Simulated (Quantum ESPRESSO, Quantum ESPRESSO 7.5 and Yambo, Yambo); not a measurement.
**Converging GW for SnSeS (1T monolayer (Janus)) in Yambo**

Wanted: a converged G0W0 gap of SnSeS (1T monolayer (Janus)), or an estimate of the limit.

Program: Quantum ESPRESSO 7.5 and Yambo 5.3.0. Level of theory: PBE and many-body steps on it, plane waves. Results are calculated unless marked as measured.

### 1. Set-up

The cell holds 3 atoms: 1 Sn, 1 S and 1 Se. Its edges and angles: a = 3.789 Å, b = 3.789 Å, c = 15.000 Å, α = 90.0°, β = 90.0°, γ = 120.0°. Vacuum lies along c.

The structure was relaxed with PBE. The runs that relaxed it are not among those shown.

### 2. Empty states on the mesh, 6×6×1 mesh, 266 bands

This step: Quantum ESPRESSO 7.5; DFT, PBE, plane waves, norm-conserving pseudopotentials.

The sums over transitions need many empty states on a uniform mesh; this step solves for them.

The input, pw.in:

```
&control
  calculation = 'nscf'
  prefix = 'x'
  outdir = 'o'
  pseudo_dir = 'pseudo'
/
&system
  ibrav = 0
  nat = 3
  ntyp = 3
  ecutwfc = 78.0
  nbnd = 266
  force_symmorphic = .true.
/
&electrons
  conv_thr = 1e-9
  electron_maxstep = 80
  diago_full_acc = .true.
  diago_thr_init = 5e-6
/
ATOMIC_SPECIES
  Sn 118.71 Sn.upf
  S 32.06 S.upf
  Se 78.971 Se.upf
CELL_PARAMETERS angstrom
  3.7894679122 -0.0000000001 0.0000000000
  -1.8947339561 3.2817754788 0.0000000000
  0.0000000000 0.0000000000 15.0000000000
ATOMIC_POSITIONS crystal
  Sn 0.0000000000 0.0000000000 0.5034423739
  S 0.3333333333 0.6666666667 0.6008067971
  Se 0.6666666667 0.3333333333 0.3957508290
K_POINTS automatic
  6 6 1 0 0 0
```

Run with:

```
$ OMP_NUM_THREADS=1 mpirun -n 4 pw.x -nk 4 -in pw.in > pw.out
```

The program printed:

```text
Program PWSCF v.7.5 starts

     This program is part of the open-source Quantum ESPRESSO suite
     for quantum simulation of materials; please cite
         "P. Giannozzi et al., J. Phys.:Condens. Matter 21 395502 (2009);
         "P. Giannozzi et al., J. Phys.:Condens. Matter 29 465901 (2017);
         "P. Giannozzi et al., J. Chem. Phys. 152 154105 (2020);
     in publications or presentations arising from this work. More details at

     Atomic positions and unit cell read from directory:
     o/x.save/

     Message from routine setup:
[...]
k = 0.0000 0.3849 0.0000 ( 14642 PWs)   bands (ev):

[...]
26.3590  26.4147  26.7123  26.9117  27.0633  27.3695  27.5157  27.8408
     [... 22 further rows ...]
    67.4771  67.6476  67.7307  68.0597  68.1475  68.3082  68.5916  68.7189
    69.1611  69.4260

          k =-0.0000-0.5774 0.0000 ( 14660 PWs)   bands (ev):

     [... further k-points ...]

     highest occupied, lowest unoccupied level (ev):    -0.8328    0.1230

     XML data file, pseudopotentials, collected wavefunctions

=------------------------------------------------------------------------------=
   JOB DONE.
=------------------------------------------------------------------------------=
```

Wall time 100 s (4 MPI ranks of Arm Neoverse V1, shared host); peak memory 1.6 GiB.

This step gave:

```yaml
gap: 0.9559 eV
k_of_the_valence_top: 0, 0, 0
k_of_the_conduction_bottom: 0, -0.5, 0
least_direct_gap: 1.354 eV
k_points_computed: 7
lowest_point_of_the_top_converged_band_above_the_valence_top: 67.7717 eV
```

On this mesh the gap is 0.956 eV.

The density comes from a self-consistent run that is not shown.

### 3. Conversion and set-up

This step: Yambo 5.3.0; conversion and set-up on PBE, plane waves, norm-conserving pseudopotentials.

The states are converted to the many-body program's format and the q mesh is built.

Run with:

```
$ (cd o/x.save; p2y > p2y.log; mv SAVE ../..); yambo > setup.log
```

The program printed:

```text
 Yambo, version 5.3.0

 [02] CORE Variables Setup
 =========================

  [02.01] Unit cells
  ==================

  Cell kind             :  HCP
  Atoms in the cell     :  Sn  S  Se
  number of Sn atoms    :  1
  number of S  atoms    :  1
  number of Se atoms    :  1

  List of atomic masses
  Mass of Sn    :  118.7100
  Mass of S     :  32.06000
  Mass of Se    :  78.97100

  List of atomic coordinates    : [cc]
  Sn1       :   0.00000   0.00000  14.27052  order 1
  S1       : -0.35805E-09   4.1344       17.030      order 2
[...]
BZ  Q-points                                      :   36

 K/Q-points units:
 rlu = crystal or reduced units; cc = cartesian coordinates; iku = interal k-units

 Q [1]          [rlu]:  0.000000  0.000000  0.000000
 Q [2]          [rlu]:  0.47490E-17  0.16667       0.0000
 Q [3]          [rlu]:  0.94980E-17  0.33333       0.0000
 Q [4]          [rlu]: -0.14247E-16 -0.50000       0.0000
 Q [5]          [rlu]:  0.166667  0.166667  0.000000
 Q [6]          [rlu]:  0.166667  0.333333  0.000000
 Q [7]          [rlu]:  0.333333  0.333333  0.000000

  [03.01] X indexes
  =================

   [03.01.01] Sigma indexes
   ========================

 [06] Game Over & Game summary
```

### 4. 69 bands, 95.2 eV

G0W0 replaces the xc potential by the self-energy, built once from these orbitals. Only a window of levels is corrected, while the sums run over the empty bands that the input names.

This step: G0W0 on PBE, plane waves, norm-conserving pseudopotentials.

The input, gw1.in:

```
HF_and_locXC
gw0
dyson
ppa
em1d
rim_cut
rim_w
RandQpts= 3000000
RandGvec= 100 RL
CUTGeo= "slab z"
RandGvecW= 9 RL
EXXRLvcs= 78 Ry
VXCRLvcs= 312 Ry
Chimod= "HARTREE"
% BndsRnXp
 1 | 69 |
%
NGsBlkXp= 7 Ry
% LongDrXp
 1 | 1 | 0 |
%
% GbndRnge
 1 | 69 |
%
DysSolver= "n"
ExtendOut
PPAPntXp= 27.21138 eV
% QPkrange
 1 | 1 | 17 | 20 |
 4 | 4 | 17 | 20 |
%
```

Run with:

```
$ OMP_NUM_THREADS=1 mpirun -n 4 yambo -F gw1.in -J gw1 -C gw1 > gw1.log
```

The program printed:

```text
 Yambo, version 5.3.0

 [02] CORE Variables Setup
 =========================

  [... cell, symmetries and grids as in the set-up ...]

  [02.05] Energies & Occupations
  ==============================

  [X] === General ===
  [X] Electronic Temperature                        :  0.000000  0.000000 [eV K]
  [X] Bosonic    Temperature                        :  0.000000  0.000000 [eV K]
  [X] Finite Temperature mode                       : no
  [X] El. density                                   :  0.19299E+24 [cm-3]
  [X] Fermi Level                                   : -0.832841 [eV]

  [X] === Gaps and Widths ===
  [X] Conduction Band Min                           :  0.955861 [eV]
  [X] Valence Band Max                              :  0.000000 [eV]
  [X] Filled Bands                                  :  18
  [X] Empty Bands                                   :   19  266
  [X] Direct Gap                                    :  1.353899 [eV]
  [X] Direct Gap localized at k                     :   4
  [X] Indirect Gap                                  :  0.955861 [eV]
  [X] Indirect Gap between kpts                     :   1   4
  [X] Last valence band width                       :  0.768594 [eV]
  [X] 1st conduction band width                     :  1.298304 [eV]

 [03] Transferred momenta grid and indexing
 ==========================================

 IBZ Q-points                                      :   7
 BZ  Q-points                                      :   36

 K/Q-points units:
 rlu = crystal or reduced units; cc = cartesian coordinates; iku = interal k-units

 Q [1]          [rlu]:  0.000000  0.000000  0.000000
 Q [2]          [rlu]:  0.47490E-17  0.16667       0.0000
 Q [3]          [rlu]:  0.94980E-17  0.33333       0.0000
 Q [4]          [rlu]: -0.14247E-16 -0.50000       0.0000
 Q [5]          [rlu]:  0.166667  0.166667  0.000000
 Q [6]          [rlu]:  0.166667  0.333333  0.000000
 Q [7]          [rlu]:  0.333333  0.333333  0.000000

 [04] Coloumb potential Random Integration (RIM)
 ===============================================

 Performing RIM of v_slab

  [04.01] RIM initialization
  ==========================

  * Diagonal components only detected *

  8 x (sBL volume)        :  0.043788 [a.u.]
  sBZ random points       :  3000000
  Points outside the sBZ  :  24001124
  RL volume               :  0.197045 [a.u.]
  Integrated volume       :  0.197035 [a.u.]

  [04.02] RIM integrals
  =====================

  Gamma point sphere radius             :  0.039648 [a.u.]
  Points outside the sphere             :  2398760
  [Int_sBZ(q=0) 1/q^2]*(Vol_sBZ)^(-1/3) =:  7.501584
                                 should be <:  7.795600

  Summary of Coulomb integrals for non-metallic bands |Q|[au] RIM/Bare

  Q [1] 0.100000E-4 0.962284 * Q [2] 0.168858 1.002943
  Q [5] 0.292470 1.025942 * Q [3] 0.337715 1.024230
  Q [6] 0.446755 1.017703 * Q [4] 0.506573 1.014875
  Q [7] 0.584940 1.011225
  Non-periodic chartesian directions : none
  Optical renormalization            :  28.34589 [au]
  Polarizability dimension           : length

 [05] Coloumb potential CutOffslab
 =================================

 Cut directionsZ
 Slab Cutoff:Z
 Symmetry test passed : yes

 [06] Dipoles
 ============

  [06.01] Setup: observables and procedures
  =========================================

  [WARNING] [x,Vnl] slows the Dipoles computation. To neglect it rename the ns.kb_pp file

 [07] Dynamic Dielectric Matrix (PPA)
 ====================================

 [WR./gw1//ndb.pp]---------------------------------------------------------------
  Brillouin Zone Q/K grids (IBZ/BZ)                :    7   36    7   36
  RL vectors                                       :  17509 [WF]
  Coulomb cutoff potential                         : slab z
  Electronic Temperature                           :  0.000000 [K]
  Bosonic    Temperature                           :  0.000000 [K]
  PPA    diel. fun.  energies                      : Perdew, Burke & Ernzerhof(X)+Perdew, Burke & Ernzerhof(C)
[...]
X poles                                          :  100.0000 [o/o]
  RL vectors in the sum                            :  17509
  [r,Vnl] included                                 : yes
  Field direction                                  :  0.707107E-5  0.707107E-5   0.00000
  BZ energy Double Grid                            : no
  BZ energy DbGd points                            : 0
  BZ Q point size factor                           : -1.000000
  X Optical Averaged directions                    : none

 [08] Local Exchange-Correlation + Non-Local Fock
 ================================================

 [VXC] Plane waves :  116949
 [EXS] Plane waves :  14509

 QP @ state[ 1 ] K range:  1  1
 QP @ state[ 1 ] b range:  17  20
 QP @ state[ 2 ] K range:   4   4
 QP @ state[ 2 ] b range:  17  20

 [xc] Functional : Perdew, Burke & Ernzerhof(X)+Perdew, Burke & Ernzerhof(C)
 [xc] LIBXC used to calculate xc functional
  PP Number of Atomic Species                      :  3
  NLCC RL compoments                               :  116949
  PP Number of Atomic Species                      :  3
  NLCC RL compoments                               :  116949

 [xc] E_xc :  -22.20046 [Ha]
      E_xc :  -44.40091 [Ry]

  Local XC kind (lXC) : Perdew, Burke & Ernzerhof(X)+Perdew, Burke & Ernzerhof(C)
  Non-Local XC kind (nlXC) : Hartree-Fock

  Corrections @ K [1] :  [eV]
 <17|nlXC|17> = -16.88432  0.10486E-17 <17|lXC|17> = -13.82535 -0.29503E-17
 <18|nlXC|18> = -16.88432  0.23737E-18 <18|lXC|18> = -13.82535  0.37763E-15
 <19|nlXC|19> = -9.578030 -0.35762E-17 <19|lXC|19> = -12.33337  0.000000
 <20|nlXC|20> = -7.320643  0.14243E-17 <20|lXC|20> = -10.80428  0.000000

  Corrections @ K [4] :  [eV]
 <17|nlXC|17> = -16.06916 -0.11247E-16 <17|lXC|17> = -12.81633  0.000000
 <18|nlXC|18> = -16.36784  0.23617E-17 <18|lXC|18> = -13.42518 -0.14161E-15
 <19|nlXC|19> = -9.279658  0.28487E-17 <19|lXC|19> = -12.02853  0.94408E-16
 <20|nlXC|20> = -6.854845 -0.16430E-17 <20|lXC|20> = -10.56561  0.12391E-15

 [09] Dyson equation: Newton solver
 ==================================

  [09.01] RIM-W interpolation
  ===========================

  [WARNING] RIM-W works only for 2D semiconductors with slab cutoff
  Found compatible q grid: 2D
  q_min[ 1 ]:  0.16667      0.97091E-11   0.0000     [rlu]
   0.166667  0.083333  0.000000 [iku]
  q_min[ 2 ]:  0.47490E-17  0.16667       0.0000     [rlu]
   0.50786E-11  0.16667       0.0000     [iku]
  G-vectors :   9
  G-vectors loaded:   63
  Number of interpolated frequencies:  2

  Evaluating coefficients q = 0
  Evaluating coefficients q = 0

  [09.02] RIM-W integrals
  =======================

  8 x (sBL volume)        :  0.043788 [a.u.]
  sBZ random points       :  3000000
  Points outside the sBZ  :  24001124
  RL volume               :  0.197045 [a.u.]
  Integrated volume       :  0.197035 [a.u.]

  [09.03] RIM integrals
  =====================

  Comparison between head Wc = W - v averages: < Wc > [au] RIM-W/RIM

   < -Wc [Q = 1] > 0.316478E-1 0.353379E-4 * < -Wc [Q = 2] > 0.005284 0.005112
   < -Wc [Q = 3] > 0.101107E-2 0.992566E-3 * < -Wc [Q = 4] > 0.348862E-3 0.344998E-3
   < -Wc [Q = 5] > 0.001463 0.001434 * < -Wc [Q = 6] > 0.495901E-3 0.491035E-3
   < -Wc [Q = 7] > 0.240601E-3 0.239443E-3

  Comparison between head Wc = W - v averages: < Wc > [au] RIM-W/RIM

   < -Wc [G = 1,G`=0] > 0.316478E-1 0.353379E-4 * < -Wc [G = 2,G`=0] >-0.001829 0.000000
   < -Wc [G = 3,G`=0] >-0.001829 0.000000 * < -Wc [G = 4,G`=0] >-0.906054E-5  0.00000
   < -Wc [G = 5,G`=0] >-0.904248E-5  0.00000 * < -Wc [G = 6,G`=0] > 0.143912E-3  0.00000
   < -Wc [G = 7,G`=0] > 0.143891E-3  0.00000 * < -Wc [G = 8,G`=0] >-0.264487E-4  0.00000
   < -Wc [G = 9,G`=0] >-0.264471E-4  0.00000

 [10] G0W0 (W PPA)
 =================

 [  GW  ] Bands range     :    1   69
 [GW/PPA] G damping       :  0.100000 [eV]

 QP @ state[ 1 ] K range:  1  1
 QP @ state[ 1 ] b range:  17  20
 QP @ state[ 2 ] K range:   4   4
 QP @ state[ 2 ] b range:  17  20

  Sc/G bands                                       :    1   69
  Sc/G damping                                     :  0.100000 ev
  Sc bands terminator                              : no
  Sx RL components                                 :  14509

  QP @ state[ 1 ] K range                          :  1  1
  QP @ state[ 1 ] b range                          :  17  20
  QP @ state[ 2 ] K range                          :   4   4
  QP @ state[ 2 ] b range                          :  17  20
  GF energies kind                                 : Perdew, Burke & Ernzerhof(X)+Perdew, Burke & Ernzerhof(C)
  GF WF`s kind                                     : Perdew, Burke & Ernzerhof(X)+Perdew, Burke & Ernzerhof(C)
  Xs energies kind                                 : Perdew, Burke & Ernzerhof(X)+Perdew, Burke & Ernzerhof(C)
  Xs WF`s kind                                     : Perdew, Burke & Ernzerhof(X)+Perdew, Burke & Ernzerhof(C)

 [14] Game Over & Game summary
```

Numbers from this step:

* G0W0 gap on the points computed: 2.520 eV
* starting gap on the mesh: 0.9559 eV
* k of the valence top: 0, 0, 0
* k of the conduction bottom: 0, -0.5, 0
* least direct G0W0 gap on the computed points: 2.756 eV
* Z at the valence top: 0.7609
* Z at the conduction bottom: 0.7720

The gap on the mesh goes from 0.96 eV to 2.52 eV, a correction of +1.56 eV.

(Part 1 of 2 ends here.)

[Paths, hosts, dates, memory and timing lines, banners, echoed tables and standing remarks are left out of the program output.]

[Logs are printed without paths, hosts, clocks, repeated set-up lines and the standing remarks that a program may print on its own settings, such as how far it seeks lower states.]

[Runs of the session that timed out or met a known fault of the program may be left out.]

[Hosts, paths, dates, database ids (printed as entryN), source tags and the programs' standing remarks are cut or masked in the printed files.]
